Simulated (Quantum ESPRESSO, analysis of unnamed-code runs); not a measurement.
## Li2O (Fm-3m):In_Li, the line between charges +1/0 (Quantum ESPRESSO)

How strongly does a change of charge (+1/0) at In_Li couple to the lattice of Li2O (Fm-3m)? Model: a cell of 96 host atoms with 1 Li taken out and 1 In put in.

Method: Quantum ESPRESSO plane-wave DFT, LDA, GBRV 1.5 LDA potentials; two charge states of a defect supercell and the line between their minima, in Quantum ESPRESSO 7.5.

### Step 1. The structure

The cell holds 96 atoms: 63 Li, 1 In and 32 O. Its edges and angles: a = 8.995 Å, b = 8.995 Å, c = 8.995 Å, α = 90.0°, β = 90.0°, γ = 90.0°. It derives from Li2O. Nearest the centre at fractional (0.375, 0.375, 0.375): In4 at 0.03 Å, O93 at 1.93 Å, O58 at 1.94 Å, O24 at 1.97 Å, O35 at 1.98 Å, Li8 at 2.24 Å, Li20 at 2.24 Å, Li6 at 2.24 Å. The cell carries charge +1.

The host's cell was relaxed beforehand at this level; the supercell's shortest repeat is 9.0 Å, and it is sampled at the zone centre.

### Step 2. Relaxation at charge +1

Each charge is relaxed from slightly displaced atoms, without symmetry and at a held total moment; a net charge is offset by a uniform background.

The input, pw.in:

```
&CONTROL
  calculation = 'relax'
  prefix = 'pwscf'
  outdir = './tmp'
  pseudo_dir = './pseudo'
  tprnfor = .true.
  disk_io = 'low'
  nstep = 90
  forc_conv_thr = 0.00047
  etot_conv_thr = 0.0001
/
&SYSTEM
  ibrav = 0
  nat = 96
  ntyp = 3
  ecutwfc = 45
  ecutrho = 360
  nbnd = 205
  occupations = 'smearing'
  smearing = 'fd'
  degauss = 0.00073499
  nspin = 2
  starting_magnetization(1) = 0.1667
  starting_magnetization(2) = 0.0385
  starting_magnetization(3) = 0.0833
  tot_magnetization = 1
  tot_charge = 1
  nosym = .true.
/
&ELECTRONS
  conv_thr = 1d-07
  electron_maxstep = 100
  mixing_beta = 0.3
/
&IONS
  ion_dynamics = 'bfgs'
/
ATOMIC_SPECIES
Li     6.9400 li_lda_v1.4.uspp.F.UPF
In   114.8180 in_lda_v1.4.uspp.F.UPF
O     15.9990 o_lda_v1.2.uspp.F.UPF
CELL_PARAMETERS angstrom
   8.9952504604    0.0000000000    0.0000000000
   0.0000000000    8.9952504604    0.0000000000
   0.0000000000    0.0000000000    8.9952504604
ATOMIC_POSITIONS angstrom
Li     1.1369940849    1.1232404135    3.3742686035
Li     1.0982387480    3.3943672349    1.1212529695
Li     3.3923806821    1.1248232288    1.0961761928
In     3.3754940589    3.3444206626    3.3613159887
[... 1 atom line left out ...]
Li     1.1329520238    3.3495631270    3.3733865683
Li     3.3801833258    1.1093740337    3.3732479800
Li     3.3708754368    3.3540674163    1.1343724087
[... 1 atom line left out ...]
O      0.0270648639    2.2536444985    2.2583125596
O      2.2398200914    0.0111265236    2.2511423942
O      2.2713173719    2.2323260658    0.0030588562
[... 1 atom line left out ...]
Li     1.1268879624    3.3378170607    5.6249738713
Li     3.3717316443    1.1224399458    5.6449900108
[... 4 atom lines left out ...]
Li     3.3616629213    3.3728464571    5.6123694478
[... 3 atom lines left out ...]
O      2.2315434711    2.2514716590    4.5144146603
Li     1.1211712706    5.6204778944    3.3972214776
[... 1 atom line left out ...]
Li     3.3650770381    5.6231973728    1.1177288985
[... 3 atom lines left out ...]
Li     3.3879270807    5.6220318824    3.3781161813
[... 3 atom lines left out ...]
O      2.2343488739    4.5191335226    2.2348798204
[... 3 atom lines left out ...]
Li     3.3601211695    5.6387664112    5.6120268393
[... 5 atom lines left out ...]
O     -0.0102707312    4.5003584444    4.4808750226
[... 1 atom line left out ...]
O      2.2520526372    4.5161716145    6.7493724543
O      2.2438814315    6.7106949172    4.4911813719
Li     5.6034849465    1.1221697143    3.3526183490
Li     5.6433239422    3.3813561311    1.1288846913
[... 3 atom lines left out ...]
Li     5.6444270751    3.3745145892    3.3595451019
[... 3 atom lines left out ...]
O      4.4938794956    2.2623720616    2.2506249751
[... 3 atom lines left out ...]
Li     5.6055378734    3.3639709356    5.6059515836
[... 6 atom lines left out ...]
O      4.4683496419   -0.0068731634    4.4968338638
O      4.4832634225    2.2530320431    6.7328639597
[... 1 atom line left out ...]
O      6.7428700670    2.2639687656    4.4979348096
Li     5.6141643898    5.5913743168    3.3711459985
[... 7 atom lines left out ...]
O      4.4831439022    4.4429918861   -0.0356448534
O      4.4920003645    6.7467401937    2.2607000130
O      6.7313216575    4.4977559662    2.2632541482
[... 9 atom lines left out ...]
O      4.4993069660    4.4864921104    4.4826693835
[... 2 atom lines left out ...]
O      6.7076744489    6.7596007573    4.4906385830
K_POINTS gamma
```

On the command line:

```
OMP_NUM_THREADS=1 mpirun -n 4 pw.x -in pw.in > pw.out
```

What it wrote:

```text
[shortened: banners, details of potentials and solvers, and blank lines are left out]
     gamma-point specific algorithms are used
     one sub-group per band group will be used
     scalapack distributed-memory algorithm (size of sub-group:  2*  2 procs)
     bravais-lattice index     =            0
     lattice parameter (alat)  =      16.9986  a.u.
     unit-cell volume          =    4911.7514 (a.u.)^3
     number of atoms/cell      =           96
     number of atomic types    =            3
     number of electrons       =       393.00 (up: 197.00, down: 196.00)
     number of Kohn-Sham states=          205
     kinetic-energy cutoff     =      45.0000  Ry
     charge density cutoff     =     360.0000  Ry
     scf convergence threshold =      1.0E-07
     mixing beta               =       0.3000
     number of iterations used =            8  plain     mixing
     energy convergence thresh.=      1.0E-04
     force convergence thresh. =      4.7E-04
     Exchange-correlation= SLA  PZ   NOGX NOGC
                           (   1   1   0   0   0   0   0)
     nstep                     =           90
     crystal axes: (cart. coord. in units of alat)
               a(1) = (   1.000000   0.000000   0.000000 )
               a(2) = (   0.000000   1.000000   0.000000 )
               a(3) = (   0.000000   0.000000   1.000000 )
     PseudoPot. # 1 for Li read from file:
     li_lda_v1.4.uspp.F.UPF
     Pseudo is Ultrasoft, Zval =  3.0
     PseudoPot. # 2 for In read from file:
     in_lda_v1.4.uspp.F.UPF
     Pseudo is Ultrasoft + core correction, Zval = 13.0
[...]
PseudoPot. # 3 for O  read from file:
     o_lda_v1.2.uspp.F.UPF
     Pseudo is Ultrasoft + core correction, Zval =  6.0
[...]
atomic species   valence    mass     pseudopotential
     Li                3.00     6.94000     Li( 1.00)
     In               13.00   114.81800     In( 1.00)
     O                 6.00    15.99900     O ( 1.00)
     Starting magnetic structure
     atomic species   magnetization
     Li              0.167
     In              0.038
     O               0.083
     No symmetry found
     site n.     atom                  positions (alat units)
         1        Li     tau(   1) = (   0.1263994   0.1248704   0.3751167  )
         2        Li     tau(   2) = (   0.1220910   0.3773511   0.1246494  )
         3        Li     tau(   3) = (   0.3771302   0.1250463   0.1218617  )
         4        In     tau(   4) = (   0.3752529   0.3717985   0.3736768  )
[...]
number of k points=     1  Fermi-Dirac smearing, width (Ry)=  0.0007
                       cart. coord. in units 2pi/alat
        k(    1) = (   0.0000000   0.0000000   0.0000000), wk =   1.0000000
     Dense  grid:   283254 G-vectors     FFT dimensions: ( 108, 108, 108)
     Smooth grid:   100239 G-vectors     FFT dimensions: (  75,  75,  75)
     Check: negative core charge=   -0.000002
     Generating pointlists ...
     new r_m :   0.0861 (alat units)  1.4635 (a.u.) for type    1
     new r_m :   0.0877 (alat units)  1.4903 (a.u.) for type    2
     new r_m :   0.0861 (alat units)  1.4635 (a.u.) for type    3
     starting charge     364.1025, renormalised to     393.0000
     Self-consistent Calculation
     iteration #  1     ecut=    45.00 Ry     beta= 0.30
     total energy              =   -2075.25657440 Ry
     estimated scf accuracy    <       6.79776705 Ry
     total magnetization       =     1.00 Bohr mag/cell
     absolute magnetization    =     2.80 Bohr mag/cell
     iteration #  2     ecut=    45.00 Ry     beta= 0.30
     total energy              =   -2075.81542963 Ry
     estimated scf accuracy    <       1.96561889 Ry
     total magnetization       =     1.00 Bohr mag/cell
[...]
[... 117 further cycles ...]
[...]
iteration #  5     ecut=    45.00 Ry     beta= 0.30
     total energy              =   -2076.11528855 Ry
     estimated scf accuracy    <          4.0E-09 Ry
     total magnetization       =     1.00 Bohr mag/cell
     absolute magnetization    =     1.04 Bohr mag/cell
     iteration #  6     ecut=    45.00 Ry     beta= 0.30
     Magnetic moment per site  (integrated on atomic sphere of radius R)
     atom   1 (R=0.083)  charge=  2.1371  magn=  0.0005
     atom   2 (R=0.083)  charge=  2.1372  magn=  0.0005
     atom   3 (R=0.083)  charge=  2.1373  magn=  0.0005
     atom   4 (R=0.088)  charge=  8.6215  magn=  0.0509
[...]
End of self-consistent calculation
 ------ SPIN UP ------------
          k = 0.0000 0.0000 0.0000 ( 12587 PWs)   bands (ev):
   -38.7023 -38.6842 -38.6841 -38.6571 -38.6568 -38.6561 -38.3018 -38.2974
   -38.2967 -38.2420 -38.2093 -38.2080 -38.2061 -38.1904 -38.1902 -38.1680
   -38.1665 -38.1653 -38.1526 -38.1520 -38.1517 -38.0838 -38.0674 -38.0671
   -38.0668 -38.0665 -38.0657 -38.0641 -38.0453 -38.0451 -38.0449 -38.0348
[...]
------ SPIN DOWN ----------
          k = 0.0000 0.0000 0.0000 ( 12587 PWs)   bands (ev):
   -38.6970 -38.6788 -38.6787 -38.6513 -38.6511 -38.6503 -38.3009 -38.2965
   -38.2958 -38.2409 -38.2081 -38.2069 -38.2050 -38.1894 -38.1892 -38.1669
   -38.1654 -38.1641 -38.1509 -38.1503 -38.1501 -38.0831 -38.0668 -38.0666
   -38.0664 -38.0660 -38.0653 -38.0635 -38.0446 -38.0444 -38.0443 -38.0344
[...]
the spin up/dw Fermi energies are     6.9813    3.9291 ev
!    total energy              =   -2076.11528855 Ry
     estimated scf accuracy    <          6.7E-10 Ry
     smearing contrib. (-TS)   =       0.00000000 Ry
     internal energy E=F+TS    =   -2076.11528855 Ry
     The total energy is F=E-TS. E is the sum of the following terms:
     one-electron contribution =    -788.15512783 Ry
     hartree contribution      =     497.77196006 Ry
     xc contribution           =    -479.26338044 Ry
     ewald contribution        =   -1306.46874034 Ry
     total magnetization       =     1.00 Bohr mag/cell
     absolute magnetization    =     1.04 Bohr mag/cell
     convergence has been achieved in   6 iterations
     Forces acting on atoms (cartesian axes, Ry/au):
     atom    1 type  1   force =     0.00009408    0.00007611    0.00004877
     atom    2 type  1   force =    -0.00001958    0.00002409   -0.00011453
     atom    3 type  1   force =     0.00004992    0.00014041   -0.00001889
     atom    4 type  2   force =    -0.00016471    0.00025096    0.00013354
[...]
Total force =     0.002982     Total SCF correction =     0.000057
     Energy error            =      1.8E-05 Ry
     Gradient error          =      5.0E-04 Ry/Bohr
     number of scf cycles    =  16
     number of bfgs steps    =  15
     energy             old  =   -2076.1152704968 Ry
     energy             new  =   -2076.1152885528 Ry
     CASE: energy            _new < energy            _old
     new trust radius        =       0.0033505151 bohr
     new conv_thr            =       0.0000000010 Ry
ATOMIC_POSITIONS (angstrom)
Li               1.0875099617        1.0892392751        3.3803373969
Li               1.0874595497        3.3818810930        1.0869060524
Li               3.3809394305        1.0846861768        1.0861766432
In               3.3737860796        3.3689445067        3.3684853861
[...]
Check: negative core charge=   -0.000002
     Generating pointlists ...
     Self-consistent Calculation
     iteration #  1     ecut=    45.00 Ry     beta= 0.30
     total energy              =   -2076.11530311 Ry
     estimated scf accuracy    <       0.00000987 Ry
     total magnetization       =     1.00 Bohr mag/cell
     absolute magnetization    =     1.04 Bohr mag/cell
     iteration #  2     ecut=    45.00 Ry     beta= 0.30
     total energy              =   -2076.11530346 Ry
     estimated scf accuracy    <       0.00000140 Ry
     total magnetization       =     1.00 Bohr mag/cell
[...]
iteration #  6     ecut=    45.00 Ry     beta= 0.30
     total energy              =   -2076.11530371 Ry
     estimated scf accuracy    <          1.1E-09 Ry
     total magnetization       =     1.00 Bohr mag/cell
     absolute magnetization    =     1.04 Bohr mag/cell
     iteration #  7     ecut=    45.00 Ry     beta= 0.30
     Magnetic moment per site  (integrated on atomic sphere of radius R)
     atom   1 (R=0.083)  charge=  2.1371  magn=  0.0005
     atom   2 (R=0.083)  charge=  2.1372  magn=  0.0005
     atom   3 (R=0.083)  charge=  2.1373  magn=  0.0005
     atom   4 (R=0.088)  charge=  8.6215  magn=  0.0509
[...]
End of self-consistent calculation
 ------ SPIN UP ------------
          k = 0.0000 0.0000 0.0000 ( 12587 PWs)   bands (ev):
   -38.7035 -38.6854 -38.6852 -38.6588 -38.6580 -38.6578 -38.2999 -38.2952
   -38.2946 -38.2419 -38.2098 -38.2089 -38.2069 -38.1902 -38.1900 -38.1682
   -38.1666 -38.1655 -38.1533 -38.1528 -38.1526 -38.0846 -38.0681 -38.0676
   -38.0667 -38.0656 -38.0656 -38.0652 -38.0448 -38.0446 -38.0445 -38.0335
[...]
------ SPIN DOWN ----------
          k = 0.0000 0.0000 0.0000 ( 12587 PWs)   bands (ev):
   -38.6982 -38.6801 -38.6798 -38.6530 -38.6523 -38.6521 -38.2990 -38.2944
   -38.2938 -38.2408 -38.2087 -38.2077 -38.2058 -38.1892 -38.1889 -38.1671
   -38.1654 -38.1644 -38.1516 -38.1511 -38.1510 -38.0839 -38.0674 -38.0669
   -38.0663 -38.0652 -38.0652 -38.0647 -38.0441 -38.0439 -38.0438 -38.0330
[...]
the spin up/dw Fermi energies are     6.9822    3.9298 ev
!    total energy              =   -2076.11530371 Ry
     estimated scf accuracy    <          9.4E-10 Ry
     smearing contrib. (-TS)   =       0.00000000 Ry
     internal energy E=F+TS    =   -2076.11530371 Ry
     The total energy is F=E-TS. E is the sum of the following terms:
     one-electron contribution =    -788.18808660 Ry
     hartree contribution      =     497.78742654 Ry
     xc contribution           =    -479.26326231 Ry
     ewald contribution        =   -1306.45138135 Ry
     total magnetization       =     1.00 Bohr mag/cell
     absolute magnetization    =     1.04 Bohr mag/cell
     convergence has been achieved in   7 iterations
     Forces acting on atoms (cartesian axes, Ry/au):
     atom    1 type  1   force =    -0.00004495   -0.00008731    0.00005888
     atom    2 type  1   force =    -0.00008734    0.00002578   -0.00020104
     atom    3 type  1   force =     0.00004614    0.00004403   -0.00012854
     atom    4 type  2   force =    -0.00030797    0.00022712    0.00020589
[...]
Total force =     0.002304     Total SCF correction =     0.000052
     Energy error            =      1.5E-05 Ry
     Gradient error          =      3.8E-04 Ry/Bohr
     bfgs converged in  17 scf cycles and  16 bfgs steps
     (criteria: energy <  1.0E-04 Ry, force <  4.7E-04 Ry/Bohr)
     End of BFGS Geometry Optimization
     Final energy             =   -2076.1153037102 Ry
Begin final coordinates
ATOMIC_POSITIONS (angstrom)
Li               1.0875099617        1.0892392751        3.3803373969
Li               1.0874595497        3.3818810930        1.0869060524
Li               3.3809394305        1.0846861768        1.0861766432
In               3.3737860796        3.3689445067        3.3684853861
[...]
End final coordinates
   JOB DONE.
```

Elapsed: 15 min, on 4 MPI ranks of Intel Xeon Platinum 8488C (Sapphire Rapids), shared host; peak memory 1.9 GiB.

The steps of the relaxation:

```
step  energy less that of the first step (eV)
   0                                   0.0000
   1                                  -1.2003
   2                                  -2.1356
   3                                  -2.2742
   4                                  -2.3536
   5                                  -2.3980
   6                                  -2.4134
   7                                  -2.4189
   8                                  -2.4226
   9                                  -2.4251
  10                                  -2.4265
  11                                  -2.4276
  12                                  -2.4284
  13                                  -2.4289
  14                                  -2.4293
  15                                  -2.4295
  16                                  -2.4297
```

The atoms that moved most (Å):

```
atom      dx      dy      dz  length
 Li8   0.004   0.017  -0.203   0.204
 Li6  -0.198   0.028  -0.001   0.200
Li20   0.006  -0.004   0.197   0.197
 O58   0.108  -0.116  -0.105   0.190
Li31  -0.014   0.187  -0.005   0.188
 O93   0.094   0.111   0.111   0.183
 Li7  -0.005  -0.178   0.000   0.178
Li54   0.168  -0.004   0.008   0.168
```

Levels next to the filling edge at the end (bands from 1, the run's own zero):

```
spin  band  energy (eV)  filled by count
  up   193        2.934              yes
  up   194        3.355              yes
  up   195        3.356              yes
  up   196        3.356              yes
  up   197        6.339              yes
  up   198        8.008               no
  up   199        8.013               no
  up   200        8.020               no
  up   201        9.452               no
  up   202        9.455               no
down   192        2.936              yes
down   193        2.936              yes
down   194        3.366              yes
down   195        3.366              yes
down   196        3.366              yes
down   197        6.656               no
down   198        8.089               no
down   199        8.093               no
down   200        8.098               no
down   201        9.524               no
```

From the first step to the last the energy fell by 2.430 eV, and the largest move was 0.20 Å (Li8 and 1 other atom alike).

(Continued in part 2 of 2.)

[Logs are printed without paths, hosts, clocks, repeated set-up lines and the standing remarks that a program may print on its own settings, such as how far it seeks lower states.]

[Hosts, paths, dates, database ids (printed as entryN), source tags and the programs' standing remarks are cut or masked in the printed files.]
